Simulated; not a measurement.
# SrCa2 (Sr on 33 % of the Ca sites, one arrangement): spectral function in the small cell's zone, part 3 of 3

Wanted: the spectral function A(k,E) of SrCa2 (Sr on 33 % of the Ca sites, one arrangement) along the parent's path.

DFT, LDA, plane-wave PAW, default files, scalar-relativistic.

So far. Step 3 (Effective bands): The largest force component on a free atom is 0.008 eV/Å, so the atoms are at rest for these settings too. At the Fermi level the DOS is 12.72 states/eV a cell.

The structure was built from a prototype and need not be the compound's stable phase.

### Step 4. Other settings: kpoints.mp_grid.shift = [0.5, 0.5, 0.5]

This step: DFT, LDA, plane-wave PAW, default files, scalar-relativistic; changed: kpoints.mp_grid.shift = [0.5, 0.5, 0.5].

Some settings are changed to see whether the read-outs move.

Contents of input.yaml:

```yaml
crystal:
  lattice:
    - [-2.051875, 3.5539517508, -6.71875]
    - [4.10375, 7.1079035016, 0.0]
    - [8.2075, 0.0, -6.71875]
  atoms:
    - { symbol: Sr, position: [0.3839575485, 0.4705260315, 0.867380089] }
    - { symbol: Ca, position: [0.0564608932, 0.638941308, 0.1940748956] }
    - { symbol: Sr, position: [0.3839575485, 0.9705260315, 0.867380089] }
    - { symbol: Sr, position: [0.7257955173, 0.807439117, 0.5223664721] }
    - { symbol: Ca, position: [0.0564608932, 0.138941308, 0.1940748956] }
    - { symbol: Sr, position: [0.7257955173, 0.307439117, 0.5223664721] }
    - { symbol: Ca, position: [0.9433052429, 0.3596202982, 0.8088193187] }
    - { symbol: Ca, position: [0.6170540791, 0.5252346682, 0.1408561217] }
    - { symbol: Ca, position: [0.9433052429, 0.8596202982, 0.8088193187] }
    - { symbol: Ca, position: [0.2734267191, 0.6982385771, 0.4665031027] }
    - { symbol: Ca, position: [0.6170540791, 0.0252346682, 0.1408561217] }
    - { symbol: Ca, position: [0.2734267191, 0.1982385771, 0.4665031027] }
kpoints:
  mp_grid: { grid: [4, 4, 4], shift: [0.5, 0.5, 0.5] }
scf:
  occupations: { method: fermi_dirac, width: 0.05 }
  n_extra_bands: 29
hamiltonian:
  xc: lda
  pseudopotentials: { kind: paw }
output:
  forces: true
  stress: true
  eigenstates:
    kpoints:
      - [0.0, 0.0, 0.0]
      - [0.0, 0.25, 0.25]
      - [0.0, 0.5, 0.5]
      - [0.0, -0.25, -0.25]
      - [0.1666665, 0.166666, -0.166667]
      - [0.333333, 0.333332, -0.333334]
      # [... 8 more points ...]
      - [-0.3333335, 0.166666, 0.333333]
      - [-0.166667, 0.333332, 0.166666]
    e_range: [-9.0, 4.0]
    unfold: { supercell_matrix: [[0, 1, -1], [2, 2, 0], [2, 0, -1]] }
```

Run with:

```bash
> dft run input.yaml --threads 8 --pin off --max-ram 12288MiB --backend cpu --events-out ev --progress --plain --runs-dir out
```

Numbers of over 12 decimals in the logs are rounded to 6 here.

The program printed:

```text
[...]
Crystal: 12 atoms, lattice volume = 587.939 Å³
Basis set: ecut = 420 eV, 11511 PW (Γ)
Bands: 89, of which v1, the nominal top of the filled ones, is band 60 counted from 1 (59 counted from 0)
Symmetry: 2 space group operations
[...]
k-points: 32 of 64 (time reversal used)
[...]
SCF iter   1: F=—  HF=-27957.222139 eV  |F-HF|=—  |Δ(HF+E_count)|=         —  Δρ=3.63e-3  dr2=5.67e-2  ethr=1.77e-3  ⟨swp⟩=13.8  Hψ=19155  notcnv=0  defer=11
[...]
SCF iter   7: F=-27957.231434 eV  HF=-27957.231434 eV  |F-HF|=1.89e-8  |Δ(HF+E_count)|=   2.90e-8  Δρ=2.57e-6  dr2=8.20e-8  ethr=8.33e-11  ⟨swp⟩=14.4  Hψ=16045  notcnv=0
SCF 1 converged in 7 iterations: F = -27957.231434 eV  dr2 = 8.20e-8
[...]
SCF converged after 7 iterations
Free energy (F): -27957.231434 eV
[...]
Internal energy: -27957.092541 eV  (E = F + TS)
E sigma→0 (E₀):  -27957.161987 eV
Entropy (-TS):   -0.138893 eV (-11.574 meV/atom)
Fermi energy:    4.471944 eV
[...]
--- Forces (eV/Å), atoms counted from 1 ---
  atom   1  Sr     0.00218227    -0.00250623    -0.00289858
  atom   2  Ca     0.00476383    -0.00381521     0.00474582
  atom   3  Sr     0.00218227    -0.00250623    -0.00289858
  atom   4  Sr     0.00009365    -0.00019467    -0.00140841
  atom   5  Ca     0.00476383    -0.00381521     0.00474582
  atom   6  Sr     0.00009365    -0.00019467    -0.00140841
  atom   7  Ca     0.00231250    -0.00030911     0.00034016
  atom   8  Ca    -0.00421156     0.00312333    -0.00319374
  atom   9  Ca     0.00231250    -0.00030911     0.00034016
  atom  10  Ca    -0.00514290     0.00369980     0.00241364
  atom  11  Ca    -0.00421156     0.00312333    -0.00319374
  atom  12  Ca    -0.00514290     0.00369980     0.00241364
  max |Σ_I F_I| component: 4.41e-6 eV/Å
--- Stress (GPa, compression-positive) ---
       -2.088477       0.036800      -0.003404
        0.036800      -2.122164       0.038071
       -0.003404       0.038071      -2.112403
  P = ⅓ Tr σ = -2.1077 GPa (-21.077 kbar)
--- Band table (eV; the first three rows and the last of 32) ---
  k-point 0: bands = [... 56 lower, 3.6298, 3.7865, 4.0258, 4.1444, 4.4741, 4.5797, 4.6802, 4.7519, ... 25 higher]
  k-point 1: bands = [... 56 lower, 3.5293, 3.7105, 4.1625, 4.5130, 4.5552, 4.6293, 4.6800, 4.7427, ... 25 higher]
  k-point 2: bands = [... 56 lower, 3.7159, 3.8179, 4.0111, 4.2263, 4.4608, 4.5849, 4.6045, 4.6763, ... 25 higher]
  k-point 31: bands = [... 56 lower, 3.8793, 4.0058, 4.0425, 4.1957, 4.5898, 4.6254, 4.6339, 4.7485, ... 25 higher]
```

It took 33 s on 8 threads of AMD EPYC 7B13 (Zen 3), shared host; peak memory 2.7 GiB; 4.3 min of CPU time.

This step gave:

- free energy: -27957.2314 eV
- energy at zero smearing: -27957.1620 eV
- smearing term TS: 0.1389 eV
- Fermi energy: 4.472 eV
- pressure: -2.108 GPa

A(k,E), total over k along the path and E. Zero: Fermi level.

Ten even steps from '_' (0.0 eV⁻¹) to '@' (9.3 eV⁻¹), each cell a mean:
```
==::--::----..::::::==++====..________
______::::::----....____====------..__
____..__________::__________::..__::__
______------..++______..______::::::@@
....--::____++__--....__________..::::
________::::______..____________----__
..______::..________..________::______
______________..______________..______
______..____________________--________
________________..______..--__________
____..__________________--____________
....______________....::______________
______________________________________
______________________________________
______________________________________
______________________________________
______________________________________
______________________________________
______________________________________
______________________________________
______________________________________
______________________________________
```
Columns: k along the path (Å⁻¹) from 0 to 4.28 (not evenly spaced); rows upwards: E (eV) from -8.7 to 1.99.

Peaks of A(k,E) at the labelled points: for each region the eleven nearest the zero at most, each over 6 % of that point's highest, and the highest may be left out; weight and spread sum the levels within three half widths or 0.3 eV, so near peaks share levels. Peaks of the spectral function:

```tsv
point	weight on	E (eV)	A (1/eV)	weight near the peak	rms spread of levels (eV)
Γ	total	-3.84	6.29	0.993	0
Γ	total	-1.14	5.347	1.003	0.047
Γ	total	-0.1	6.123	0.977	0
Γ	total	2.02	17.44	3.347	0.093
M	total	-1.22	4.658	1.006	0.053
M	total	-1.1	2.687	1.006	0.053
M	total	-0.64	5.86	1.004	0.066
M	total	-0.44	0.991	1.004	0.066
M	total	0.14	6.607	1.978	0.07
M	total	0.26	6.533	1.995	0.074
M	total	1.22	5.518	1.055	0.07
M	total	1.74	6.372	1.845	0.104
M	total	1.94	5.878	1.931	0.121
K	total	-0.3	11.65	2.934	0.065
K	total	-0.16	7.739	2.934	0.065
K	total	0.46	6.24	1.041	0.051
K	total	1.2	7.339	1.928	0.066
K	total	1.92	5.834	0.905	0
A	total	-2.9	11.9	1.97	0.011
A	total	1.22	11.71	1.935	0.028
A	total	1.96	13.33	3.825	0.066
L	total	-0.82	7.937	1.954	0.042
L	total	-0.74	7.925	1.954	0.042
L	total	0.02	5.442	1.745	0.097
L	total	0.2	4.512	1.99	0.123
L	total	0.34	2.416	1.315	0.099
L	total	1.24	7.565	1.973	0.051
L	total	1.3	7.781	1.973	0.051
H	total	0.04	8.052	4.682	0.105
H	total	0.18	14.04	5.706	0.124
H	total	0.32	14.11	5.916	0.136
```

Levels are drawn here with a half width of 0.05 eV, so heights of A(k,E) don't compare between steps with other widths.

The free energy moves by 1.2 meV an atom against the base run.

### Step 5. Outcome

| Item | Value |
| --- | --- |
| least gap of the main run, on its meshes and path | under 0.05 eV or none |
| weight of the stored levels near the edges (6 eV each way at most) held by levels of under half a state | 15 %, in 8.1 levels a point |
| strongest listed peak within 13 eV of the zero, at 1486.7 eV | 0.7 eV binding, mostly Ca 4s |
| strongest listed peak within 13 eV of the zero, at 21.2 eV | 0.1 eV binding, mostly Ca 3d* |

In SrCa2 (Sr on 33 % of the Ca sites, one arrangement), 68 % of the unfolded weight of the stored levels near the edges (6 eV each way at most) lies in levels of weight 0.8 or more, which follow one band of the small cell, and 15 % in levels under 0.5; close or degenerate levels can share a band's weight without a visible splitting, and the cell has no clear gap on its mesh. At 21.2 eV the valence spectrum has its highest listed peak within 10.8 eV at 0.1 eV (Ca 3d*). At 1486.7 eV the valence spectrum has its highest listed peaks within 13 eV at 0.7 eV (Ca 4s), 1.1 eV (Ca 4s) and 2.0 eV (Ca 4s), and the deeper Sr 4p line at 18.4 eV is higher still (without the spin–orbit splitting that a measurement shows). The shell named is the one with most of the intensity, cross sections included, not always the one with most states there. Point labels of the unfolded spectra are those of the small cell's ideal zone; band tables of other cells use their own zones, and a strained cell shifts the points a little. One cell of 12 atoms and one direction of each star were sampled; over many such cells the split levels would merge into broadened bands.

[Logs are printed without paths, hosts, clocks, repeated set-up lines and the standing remarks that a program may print on its own settings, such as how far it seeks lower states.]

[Hosts, paths, dates, database ids (printed as entryN), source tags and the programs' standing remarks are cut or masked in the printed files.]

[Maps of the electrostatic potential energy from the program leave out the sawtooth potential of an applied field or a dipole correction, so their vacuum need not be flat; work functions include it.]
